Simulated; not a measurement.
# How settings change the result for twisted graphene monolayer on bilayer, 13.17° (114 atoms), part 2 of 2

One fixed geometry of twisted graphene monolayer on bilayer, 13.17° (114 atoms) is solved on a ladder of settings.

Kohn-Sham DFT, PBE+D3(BJ), PAW (set soft_2), plane waves.

The cell: 114 C. Beside vacuum, support functions can miss their usual error bounds without a warning.

So far. Step 5 (Cutoff 350 eV): Forces differ from the reference by 0.65 meV/Å r.m.s.; the energy by +26 meV/atom. Step 6 (Support functions medium): Forces differ from the reference by 1.6 meV/Å r.m.s.; the energy by -3.8 meV/atom.

### 8. What the reference run shows (continued)

ELF in the ca plane at fractional y = 0.018, with atoms of C within 0.2 Å of it. It is the smooth field of the valence electrons, not physical close to the nuclei.

Ten even steps from '0' (0.00) to '9' (0.90), each cell a mean:
```
00000000012332100147767640001232210000000000
00000000246787520014555310025656642000000000
00000001367767630001111100046413653100000000
00000000256667620002333200047766763100000000
00000000146887520036888630047999852000000000
00000000246767520148999740047635753100000000
00000001368999730036666530046646753100000000
00000000257998620024565410024676531000000000
00000000135665310025666420001222100000000000
00000000135665310047999740001122100000000000
00000000256777520148999740014676531000000000
00000001368999730036666630037999852000000000
00000000136777410036888630036777742000000000
00000000011222100146656640014666531000000000
00000000001221100157767740014565421000000000
00000000135665410035777520036888742000000000
00000001357657630001121100047999852000000000
00000001367426630000000000036777642000000000
00000001368999730013444310025787641000000000
00000001368778730046546630036767642000000000
00000001366205630156314640047756753100000000
00000000246556520158888740036788742000000000
00000000012333200158888740002333210000000000
00000000000000000157425751000000000000000000
```
Columns run along c (16.0 Å, from fractional 0.13 to 0.90 of the cell), rows up along a (10.7 Å). Atoms in or near the plane, at fractional coordinates: C at (0.34, 0.28), C at (0.34, 0.14), C at (0.50, 0.00), C at (0.50, 0.14), C at (0.66, 0.88), C at (0.66, 0.75).

Electrostatic potential energy in the ca plane at fractional y = 0.018, with atoms of C within 0.2 Å of it. With pseudopotentials it is smooth inside the atoms' cores, unlike the true potential.

Ten even steps from '0' (-40 eV) to '9' (6 eV), each cell a mean:
```
99999999999888999997314899999888999999999999
99999999998547999999878999998534899999999999
99999999996003899999889999997100599999999999
99999999997215899999888999998301799999999999
99999999998767999998767899998635899999999999
99999999997326899998425899997200699999999999
99999999997436899998536899998201699999999999
99999999998657999999878999999767899999999999
99999999998768999998767999999988999999999999
99999999998778999998656899999988999999999999
99999999997326899998425899999877899999999999
99999999997426899998525899998634899999999999
99999999998778999998767899998513899999999999
99999999999889999997203899999767899999999999
99999999999889999997202899999867899999999999
99999999998778999998657899998756899999999999
99999999996104899999889999998635899999999999
99999999995002899999989999998514899999999999
99999999997426899999878999999766899999999999
99999999996104899997203899998524899999999999
99999999984001799996000699998201799999999999
99999999997325899997314899998635899999999999
99999999999888999998314899999888999999999999
99999999999999999996001799999999999999999999
```
Columns run along c (16.0 Å, from fractional 0.13 to 0.90 of the cell; values clipped at the 3rd and 97th percentile), rows up along a (10.7 Å). Atoms in or near the plane, at fractional coordinates: C at (0.34, 0.28), C at (0.34, 0.14), C at (0.50, 0.00), C at (0.50, 0.14), C at (0.66, 0.88), C at (0.66, 0.75).

Löwdin charges run from +0.03 to +0.04 e, about a mean that is the spilled charge alone. Within 0.4 eV of the Fermi level the largest share is C p (100 % of the projected weight). The potential stands 4.28 eV above the Fermi level over the upper face and 4.27 eV under the lower one, a reading of the work function, with no dipole correction.

### 9. Distances and neighbours

Bonds and neighbours are counted at the geometry of the runs.

Normalised to the volume that the atoms fill. Pair distribution function in bins of 0.1 Å:

| r (Å) | total |
| --- | --- |
| 1.35 | 0.00 |
| 1.45 | 9.00 |
| 1.55 | 0.00 |
| 1.65 | 0.00 |
| 1.75 | 0.00 |
| 1.85 | 0.00 |
| 1.95 | 0.00 |
| 2.05 | 0.00 |
| 2.15 | 0.00 |
| 2.25 | 0.00 |
| 2.35 | 0.00 |
| 2.45 | 5.96 |
| 2.55 | 0.00 |
| 2.65 | 0.00 |
| 2.75 | 0.00 |
| 2.85 | 2.29 |
| 2.95 | 0.00 |
| 3.05 | 0.00 |
| 3.15 | 0.00 |
| 3.25 | 0.00 |
| 3.35 | 0.24 |
| 3.45 | 0.32 |
| 3.55 | 0.25 |
| 3.65 | 1.66 |
| 3.75 | 2.81 |
| 3.85 | 0.13 |
| 3.95 | 0.27 |
| 4.05 | 0.31 |
| 4.15 | 0.89 |
| 4.25 | 2.23 |
| 4.35 | 0.20 |
| 4.45 | 1.19 |
| 4.55 | 0.25 |
| 4.65 | 0.19 |
| 4.75 | 0.20 |
| 4.85 | 0.19 |
| 4.95 | 1.70 |
| 5.05 | 1.63 |
| 5.15 | 1.54 |
| 5.25 | 0.21 |
| 5.35 | 0.13 |
| 5.45 | 0.68 |
| 5.55 | 0.10 |
| 5.65 | 0.78 |

Bonds by pair of elements; cutoffs follow the first minimum of g(r), held within bounds set by covalent radii, and pairs that aren't listed don't count as bonded:

| pair A-B | cutoff (Å) | bonds | mean length (Å) | spread (Å) | shortest (Å) | B about A | A about B |
| --- | --- | --- | --- | --- | --- | --- | --- |
| C-C | 1.82 | 171 | 1.42 | 0 | 1.42 | 3 | 3 |

How many atoms have how many bonded neighbours:

| element | mean | 3 |
| --- | --- | --- |
| C | 3 | 114 |

Bond angles, per cent of each kind in bins of 5°:

| angle (°) | C-C-C |
| --- | --- |
| 115–120 | 57.6 |
| 120–125 | 42.4 |

Bond angles (no mean is given where the spread exceeds 20°):

| angle | count | mean (°) | spread (°) |
| --- | --- | --- | --- |
| C-C-C | 342 | 120 | 0 |

The first maximum of g(r) stands at about 1.43 Å. By these cutoffs all C atoms have 3 bonded neighbours.

The surroundings of C106, picked at random, nearest first, numbered as they follow in the input and with coordinates relative to it.

| atom | x | y | z | distance (Å) | bonds | Löwdin charge (e) |
| --- | --- | --- | --- | --- | --- | --- |
| C106 | 0.00 | 0.00 | 0.00 | 0.00 | 3 | 0.04 |
| C111 | 1.41 | -0.16 | 0.00 | 1.42 | 3 | 0.04 |
| C103 | -0.85 | -1.14 | 0.00 | 1.42 | 3 | 0.04 |
| C105 | -0.56 | 1.30 | 0.00 | 1.42 | 3 | 0.04 |
| C98 | -2.26 | -0.98 | 0.00 | 2.46 | 3 | 0.04 |
| C78 | 2.26 | 0.98 | 0.00 | 2.46 | 3 | 0.04 |
| C86 | 0.28 | 2.44 | 0.00 | 2.46 | 3 | 0.04 |
| C100 | -1.98 | 1.47 | 0.00 | 2.46 | 3 | 0.04 |
| C112 | 1.98 | -1.47 | 0.00 | 2.46 | 3 | 0.04 |
| C104 | -0.28 | -2.44 | 0.00 | 2.46 | 3 | 0.04 |

The column of bonds counts only the pairs C-C within 1.82 Å; other neighbours, such as metal atoms beside each other in a compound, aren't counted, and periodic images can show an atom twice.

### 10. What came out

| Quantity | Value |
| --- | --- |
| free energy per atom | -251.0622 eV/atom |
| r.m.s. force component | 0.01546 eV/Å |
| potential in mid-vacuum, over the Fermi level | 4.271 eV |
| wall time of the 5 DFT runs | 8.5 min |

**Reading.** Among numerical settings the force difference runs from 0.65 meV/Å (cutoff 350 eV) to 11 meV/Å (Γ point alone). Differences between support functions and plane waves include what basis error the plane-wave run still has.

No gap is quoted, since levels at the Fermi energy are partly filled. The potential stands 4.28 eV above the Fermi level over the upper face and 4.27 eV under the lower one, a reading of the work function, with no dipole correction. With the cutoffs above, all C atoms have 3 bonded neighbours.

Wall times in the study that this comes from, which may hold more runs than are used here (C, 114 atoms), all on 4 threads of Intel Xeon Platinum 8488C (Sapphire Rapids), shared host:

| run | level | k-mesh | cutoff | wall time |
| --- | --- | --- | --- | --- |
| SCF and DOS | PBE+D3(BJ) | 3×3×1 | 420 eV | 2.1 min |
| SCF | PBE+D3(BJ), low-accuracy support functions | 3×3×1 | 420 eV | 2.3 min |
| SCF and DOS (altered settings) | PBE+D3(BJ) | 1×1×1 | 420 eV | 22 s |
| SCF and DOS | PBE+D3(BJ) | 3×3×1 | 350 eV | 80 s |
| SCF | PBE+D3(BJ), medium-accuracy support functions | 3×3×1 | 420 eV | 2.5 min |

[Logs are printed without paths, hosts, clocks, repeated set-up lines and the standing remarks that a program may print on its own settings, such as how far it seeks lower states.]

[Hosts, paths, dates, database ids (printed as entryN), source tags and the programs' standing remarks are cut or masked in the printed files.]
